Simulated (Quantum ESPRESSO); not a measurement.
# InP (3C polytype, cell built by hand): band edges, effective masses and transport, part 3 of 6

Wanted: the gap, valleys, effective masses and constant-relaxation-time transport of InP (3C polytype, cell built by hand).

Quantum ESPRESSO 7.5; DFT PBEsol, scalar-relativistic, plane waves, GBRV ultrasoft pseudopotentials.

So far, gap on the ground-state mesh (eV): step 2 (a first look on a coarse mesh) 0.566; step 3 (relaxing the structure) 0.597. The relaxed cell has a = 5.859 Å (conventional setting).

**4. Ground state**

The self-consistent density of the unstrained cell, on which its band runs build.

File scf.in:

```
 &control
    calculation='scf',
    prefix='x',
    outdir='./tmp',
    pseudo_dir='./pseudo',
    tprnfor=.true.,
    tstress=.true.,
 /
 &system
    ibrav=0,
    nat=2,
    ntyp=2,
    ecutwfc=40.0,
    ecutrho=240.0,
    occupations='fixed',
    nbnd=11,
 /
 &electrons
    conv_thr=1.0d-12,
    mixing_beta=0.7,
    electron_maxstep=100,
 /
ATOMIC_SPECIES
 In    114.8180  In.upf
 P      30.9738  P.upf
CELL_PARAMETERS angstrom
     0.000000000    2.929453459    2.929453459
     2.929453459    0.000000000    2.929453459
     2.929453459    2.929453459    0.000000000
ATOMIC_POSITIONS crystal
 In     0.000000000   0.000000000   0.000000000
 P      0.750000000   0.750000000   0.750000000
K_POINTS automatic
 10 10 10 0 0 0
```

Launch:

```bash
OMP_NUM_THREADS=1 mpirun -n 4 pw.x -nk 4 -in scf.in > scf.out
```

What it wrote:

```text
[banner, memory and clock lines left out]
Program PWSCF v.7.5

     Message from routine setup:
     using ibrav=0 with symmetry is DISCOURAGED, use correct ibrav instead

     G-vector sticks info

     bravais-lattice index     =            0
     lattice parameter (alat)  =       7.8289  a.u.
     unit-cell volume          =     339.3020 (a.u.)^3
     number of atoms/cell      =            2
     number of atomic types    =            2
     number of electrons       =        18.00
     number of Kohn-Sham states=           11
     kinetic-energy cutoff     =      40.0000  Ry
     charge density cutoff     =     240.0000  Ry
     scf convergence threshold =      1.0E-12
     mixing beta               =       0.7000
     number of iterations used =            8  plain     mixing
     Exchange-correlation= SLA  PW   PSX  PSC
                           (   1   4  10   8   0   0   0)

     celldm(1)=   7.828895  celldm(2)=   0.000000  celldm(3)=   0.000000
     celldm(4)=   0.000000  celldm(5)=   0.000000  celldm(6)=   0.000000

     crystal axes: (cart. coord. in units of alat)
               a(1) = (   0.000000   0.707107   0.707107 )
               a(2) = (   0.707107   0.000000   0.707107 )
               a(3) = (   0.707107   0.707107   0.000000 )

     reciprocal axes: (cart. coord. in units 2 pi/alat)
               b(1) = ( -0.707107  0.707107  0.707107 )
               b(2) = (  0.707107 -0.707107  0.707107 )
               b(3) = (  0.707107  0.707107 -0.707107 )

     PseudoPot. # 1 for In read from file:
     ./pseudo/In.upf
     Pseudo is Ultrasoft + core correction, Zval = 13.0
     Using radial grid of  889 points,  6 beta functions with:
                l(1) =   0
                l(2) =   0
                l(3) =   1
                l(4) =   1
                l(5) =   2
                l(6) =   2
     Q(r) pseudized with  6 coefficients,  rinner =    1.400   1.400   1.400
                                                       1.400   1.400

     PseudoPot. # 2 for P  read from file:
     ./pseudo/P.upf
     Pseudo is Ultrasoft + core correction, Zval =  5.0
     Using radial grid of  903 points,  6 beta functions with:
                l(1) =   0
                l(2) =   0
                l(3) =   1
                l(4) =   1
                l(5) =   2
                l(6) =   2
     Q(r) pseudized with  8 coefficients,  rinner =    1.300   1.300   1.300
                                                       1.300   1.300

     atomic species   valence    mass     pseudopotential
     In               13.00   114.81800     In( 1.00)
     P                 5.00    30.97380     P ( 1.00)

     24 Sym. Ops. (no inversion) found

   Cartesian axes

     site n.     atom                  positions (alat units)
         1        In     tau(   1) = (   0.0000000   0.0000000   0.0000000  )
         2        P      tau(   2) = (   1.0606602   1.0606602   1.0606602  )

     number of k points=    47
                       cart. coord. in units 2pi/alat
        k(    1) = (   0.0000000   0.0000000   0.0000000), wk =   0.0020000
        k(    2) = (   0.0707107   0.0707107  -0.0707107), wk =   0.0160000
        k(    3) = (   0.1414214   0.1414214  -0.1414214), wk =   0.0160000
        k(    4) = (   0.2121320   0.2121320  -0.2121320), wk =   0.0160000
        k(    5) = (   0.2828427   0.2828427  -0.2828427), wk =   0.0160000
        k(    6) = (  -0.3535534  -0.3535534   0.3535534), wk =   0.0080000
        k(    7) = (   0.1414214  -0.0000000   0.0000000), wk =   0.0120000
        k(    8) = (   0.2121320   0.0707107  -0.0707107), wk =   0.0480000
        k(    9) = (   0.2828427   0.1414214  -0.1414214), wk =   0.0480000
        k(   10) = (   0.3535534   0.2121320  -0.2121320), wk =   0.0480000
        k(   11) = (  -0.2828427  -0.4242641   0.4242641), wk =   0.0480000
        k(   12) = (  -0.2121320  -0.3535534   0.3535534), wk =   0.0480000
        k(   13) = (  -0.1414214  -0.2828427   0.2828427), wk =   0.0480000
        k(   14) = (  -0.0707107  -0.2121320   0.2121320), wk =   0.0480000
        k(   15) = (   0.0000000  -0.1414214   0.1414214), wk =   0.0240000
        k(   16) = (   0.2828427  -0.0000000   0.0000000), wk =   0.0120000
[...]
k(   40) = (   0.0000000  -0.2828427   0.4242641), wk =   0.0480000
        k(   41) = (  -0.1414214  -0.5656854   0.7071068), wk =   0.0480000
        k(   42) = (  -0.0707107  -0.4949747   0.6363961), wk =   0.0960000
        k(   43) = (  -0.0000000  -0.4242641   0.5656854), wk =   0.0480000
        k(   44) = (  -0.7071068   0.1414214   0.0000000), wk =   0.0240000
        k(   45) = (  -0.1414214  -0.4242641   0.7071068), wk =   0.0480000
        k(   46) = (  -0.0707107  -0.3535534   0.6363961), wk =   0.0480000
        k(   47) = (  -0.7071068   0.2828427   0.0000000), wk =   0.0240000

     Dense  grid:    21331 G-vectors     FFT dimensions: (  40,  40,  40)

     Smooth grid:    11575 G-vectors     FFT dimensions: (  32,  32,  32)

     Initial potential from superposition of free atoms

     starting charge      16.4998, renormalised to      18.0000
     Starting wfcs are   13 randomized atomic wfcs

     per-process dynamical memory:    35.0 Mb

     Self-consistent Calculation

     iteration #  1     ecut=    40.00 Ry     beta= 0.70
     Davidson diagonalization with overlap
     ethr =  1.00E-02,  avg # of iterations =  3.0

     total energy              =    -147.41958639 Ry
     estimated scf accuracy    <       2.53938899 Ry

     iteration #  2     ecut=    40.00 Ry     beta= 0.70
     Davidson diagonalization with overlap
     ethr =  1.00E-02,  avg # of iterations =  2.0

     total energy              =    -148.42882273 Ry
     estimated scf accuracy    <       1.40244151 Ry

     iteration #  3     ecut=    40.00 Ry     beta= 0.70
     Davidson diagonalization with overlap
     ethr =  7.79E-03,  avg # of iterations =  2.0

     total energy              =    -148.68933320 Ry
     estimated scf accuracy    <       0.01609354 Ry

     iteration #  4     ecut=    40.00 Ry     beta= 0.70
     Davidson diagonalization with overlap
     ethr =  8.94E-05,  avg # of iterations =  2.5

     total energy              =    -148.69340434 Ry
     estimated scf accuracy    <       0.00036149 Ry

     iteration #  5     ecut=    40.00 Ry     beta= 0.70
     Davidson diagonalization with overlap
     c_bands:  1 eigenvalues not converged
     ethr =  2.01E-06,  avg # of iterations =  6.3

     total energy              =    -148.69355586 Ry
     estimated scf accuracy    <       0.00001451 Ry

     iteration #  6     ecut=    40.00 Ry     beta= 0.70
[...]
estimated scf accuracy    <          1.6E-09 Ry

     iteration #  9     ecut=    40.00 Ry     beta= 0.70
     Davidson diagonalization with overlap
     ethr =  9.15E-12,  avg # of iterations =  5.1

     total energy              =    -148.69356466 Ry
     estimated scf accuracy    <          6.7E-10 Ry

     iteration # 10     ecut=    40.00 Ry     beta= 0.70
     Davidson diagonalization with overlap
     ethr =  3.72E-12,  avg # of iterations =  2.0

     total energy              =    -148.69356466 Ry
     estimated scf accuracy    <          1.2E-11 Ry

     iteration # 11     ecut=    40.00 Ry     beta= 0.70
     Davidson diagonalization with overlap
     ethr =  1.00E-13,  avg # of iterations =  6.4

     End of self-consistent calculation

          k = 0.0000 0.0000 0.0000 (  1459 PWs)   bands (ev):

    -7.2615  -7.2615  -7.2615  -7.1069  -7.1069  -4.6644   6.9029   6.9029
     6.9029   7.5001  10.9016

          k = 0.0707 0.0707-0.0707 (  1441 PWs)   bands (ev):

    -7.2742  -7.2564  -7.2564  -7.1066  -7.1066  -4.5480   5.7075   6.7752
     6.7752   8.3134  10.9616

          k = 0.1414 0.1414-0.1414 (  1429 PWs)   bands (ev):

    -7.3064  -7.2442  -7.2442  -7.1053  -7.1053  -4.2133   4.1627   6.4866
     6.4866   8.6356  11.4704

          k = 0.2121 0.2121-0.2121 (  1438 PWs)   bands (ev):

    -7.3437  -7.2318  -7.2318  -7.1017  -7.1017  -3.7113   2.7049   6.1904
     6.1904   8.5092  11.6804

          k = 0.2828 0.2828-0.2828 (  1435 PWs)   bands (ev):

    -7.3728  -7.2240  -7.2240  -7.0958  -7.0958  -3.1734   1.5621   5.9832
     5.9832   8.3537  11.6669

          k =-0.3536-0.3536 0.3536 (  1458 PWs)   bands (ev):

    -7.3837  -7.2219  -7.2219  -7.0934  -7.0934  -2.9073   1.0896   5.9098
     5.9098   8.2944  11.6323

          k = 0.1414-0.0000 0.0000 (  1443 PWs)   bands (ev):

    -7.2836  -7.2516  -7.2516  -7.1106  -7.1035  -4.5095   5.6837   6.5412
     6.5412   8.6858  10.4405

          k = 0.2121 0.0707-0.0707 (  1435 PWs)   bands (ev):

    -7.3102  -7.2416  -7.2392  -7.1138  -7.0997  -4.2480   4.5289   6.2013
     6.2720   9.1910  10.3963

          k = 0.2828 0.1414-0.1414 (  1444 PWs)   bands (ev):

    -7.3427  -7.2311  -7.2262  -7.1136  -7.0957  -3.7993   3.1381   5.9072
     5.9094   9.1719  10.9688

          k = 0.3536 0.2121-0.2121 (  1448 PWs)   bands (ev):

    -7.3709  -7.2233  -7.2175  -7.1080  -7.0918  -3.2582   1.9153   5.5542
     5.7416   9.0150  11.2618

          k =-0.2828-0.4243 0.4243 (  1455 PWs)   bands (ev):

    -7.3857  -7.2198  -7.2147  -7.1004  -7.0921  -2.8644   1.1976   5.3076
     5.7367   8.9235  11.3071

          k =-0.2121-0.3536 0.3536 (  1455 PWs)   bands (ev):

    -7.3817  -7.2197  -7.2172  -7.0982  -7.0961  -2.9568   1.3572   5.2191
     5.8901   8.9402  11.4299

          k =-0.1414-0.2828 0.2828 (  1441 PWs)   bands (ev):

    -7.3599  -7.2250  -7.2235  -7.1059  -7.0968  -3.4396   2.2895   5.3149
     6.1684   9.0524  11.6138

          k =-0.0707-0.2121 0.2121 (  1446 PWs)   bands (ev):

    -7.3276  -7.2380  -7.2325  -7.1104  -7.1002  -3.9665   3.5839   5.6132
     6.4986   9.1546  11.3387

          k = 0.0000-0.1414 0.1414 (  1438 PWs)   bands (ev):

    -7.2948  -7.2509  -7.2449  -7.1095  -7.1034  -4.3589   4.8716   6.1511
     6.7528   8.8832  10.8610

          k = 0.2828-0.0000 0.0000 (  1463 PWs)   bands (ev):

    -7.3363  -7.2262  -7.2262  -7.1230  -7.0947  -4.0659   4.2360   5.8197
     5.8197   9.6108   9.7920

          k = 0.3536 0.0707-0.0707 (  1444 PWs)   bands (ev):

[...]
k = 0.4243 0.1414-0.1414 (  1447 PWs)   bands (ev):

[...]
k =-0.2121-0.4950 0.4950 (  1452 PWs)   bands (ev):

[...]
k =-0.1414-0.4243 0.4243 (  1467 PWs)   bands (ev):

[...]
k =-0.0707-0.3536 0.3536 (  1453 PWs)   bands (ev):

[...]
k = 0.0000-0.2828 0.2828 (  1432 PWs)   bands (ev):

[...]
k = 0.4243 0.0000-0.0000 (  1443 PWs)   bands (ev):

[...]
k = 0.4950 0.0707-0.0707 (  1449 PWs)   bands (ev):

[...]
k =-0.1414-0.5657 0.5657 (  1460 PWs)   bands (ev):

[...]
k =-0.0707-0.4950 0.4950 (  1458 PWs)   bands (ev):

[...]
k =-0.0000-0.4243 0.4243 (  1458 PWs)   bands (ev):

[...]
k = 0.5657-0.0000 0.0000 (  1451 PWs)   bands (ev):

[...]
k =-0.0707-0.6364 0.6364 (  1451 PWs)   bands (ev):

[...]
k = 0.0000-0.5657 0.5657 (  1450 PWs)   bands (ev):

[...]
k =-0.7071 0.0000 0.0000 (  1428 PWs)   bands (ev):

[...]
k = 0.2828 0.1414 0.0000 (  1445 PWs)   bands (ev):

[...]
k = 0.3536 0.2121-0.0707 (  1444 PWs)   bands (ev):

[...]
k =-0.2828-0.4243 0.5657 (  1447 PWs)   bands (ev):

[...]
k =-0.2121-0.3536 0.4950 (  1452 PWs)   bands (ev):

[...]
k = 0.4243 0.1414-0.0000 (  1443 PWs)   bands (ev):

[...]
k =-0.2121-0.4950 0.6364 (  1460 PWs)   bands (ev):

[...]
k =-0.1414-0.4243 0.5657 (  1455 PWs)   bands (ev):

[...]
k =-0.0707-0.3536 0.4950 (  1454 PWs)   bands (ev):

[...]
k = 0.0000-0.2828 0.4243 (  1459 PWs)   bands (ev):

    -7.3848  -7.2139  -7.1978  -7.1182  -7.0942  -2.9850   2.0398   4.0620
     5.5323  10.2351  11.2295

          k =-0.1414-0.5657 0.7071 (  1453 PWs)   bands (ev):

    -7.4259  -7.1799  -7.1697  -7.1443  -7.0786  -2.5785   1.5856   4.3547
     4.6178   9.2827   9.8189

          k =-0.0707-0.4950 0.6364 (  1459 PWs)   bands (ev):

    -7.4244  -7.1875  -7.1669  -7.1371  -7.0838  -2.2836   1.2658   3.8319
     4.5463   9.5733  10.6587

          k =-0.0000-0.4243 0.5657 (  1455 PWs)   bands (ev):

    -7.4128  -7.1997  -7.1718  -7.1264  -7.0922  -2.2837   1.2879   3.5072
     4.7778   9.8291  11.6621

          k =-0.7071 0.1414 0.0000 (  1448 PWs)   bands (ev):

    -7.4395  -7.1700  -7.1626  -7.1461  -7.0764  -2.2118   1.1227   4.2974
     4.2977   9.1641   9.6375

          k =-0.1414-0.4243 0.7071 (  1452 PWs)   bands (ev):

    -7.4104  -7.2021  -7.1726  -7.1281  -7.0897  -2.4246   1.4488   3.7909
     4.6048  10.6720  10.8885

          k =-0.0707-0.3536 0.6364 (  1450 PWs)   bands (ev):

    -7.4123  -7.2032  -7.1683  -7.1259  -7.0925  -2.2505   1.2794   3.6635
     4.4021  10.7759  11.2574

          k =-0.7071 0.2828 0.0000 (  1446 PWs)   bands (ev):

    -7.4200  -7.1959  -7.1639  -7.1313  -7.0885  -2.1649   1.2095   3.9499
     3.9736  10.5900  10.8696

     highest occupied, lowest unoccupied level (ev):     6.9029    7.5001

!    total energy              =    -148.69356466 Ry
     estimated scf accuracy    <          8.0E-14 Ry

     The total energy is the sum of the following terms:
     one-electron contribution =     -55.64787124 Ry
     hartree contribution      =      39.99521249 Ry
     xc contribution           =     -43.28844927 Ry
     ewald contribution        =     -89.75245664 Ry

     convergence has been achieved in  11 iterations

     Forces acting on atoms (cartesian axes, Ry/au):

     atom    1 type  1   force =    -0.00000000    0.00000000    0.00000000
     atom    2 type  2   force =     0.00000000   -0.00000000   -0.00000000

     Total force =     0.000000     Total SCF correction =     0.000000

     Computing stress (Cartesian axis) and pressure

          total   stress  (Ry/bohr**3)                   (kbar)     P=        0.12
   0.00000080  -0.00000000  -0.00000000            0.12       -0.00       -0.00
  -0.00000000   0.00000080  -0.00000000           -0.00        0.12       -0.00
  -0.00000000  -0.00000000   0.00000080           -0.00       -0.00        0.12

     XML data file, charge density, pseudopotentials, collected wavefunctions
```

Run time: 14 s. Hardware: 4 MPI ranks of Intel Xeon at 2.50GHz (Skylake/Cascade Lake), shared host; peak memory 0.08 GiB.

At this level the gap is 0.60 eV on the k-mesh of the self-consistent run, which can miss the band edges.

[end of part 3 of 6]

[Launcher and loader lines and one remark on files are left out of these logs.]

[Logs are printed without paths, hosts, clocks, repeated set-up lines and the standing remarks that a program may print on its own settings, such as how far it seeks lower states.]

[Hosts, paths, dates, database ids (printed as entryN), source tags and the programs' standing remarks are cut or masked in the printed files.]
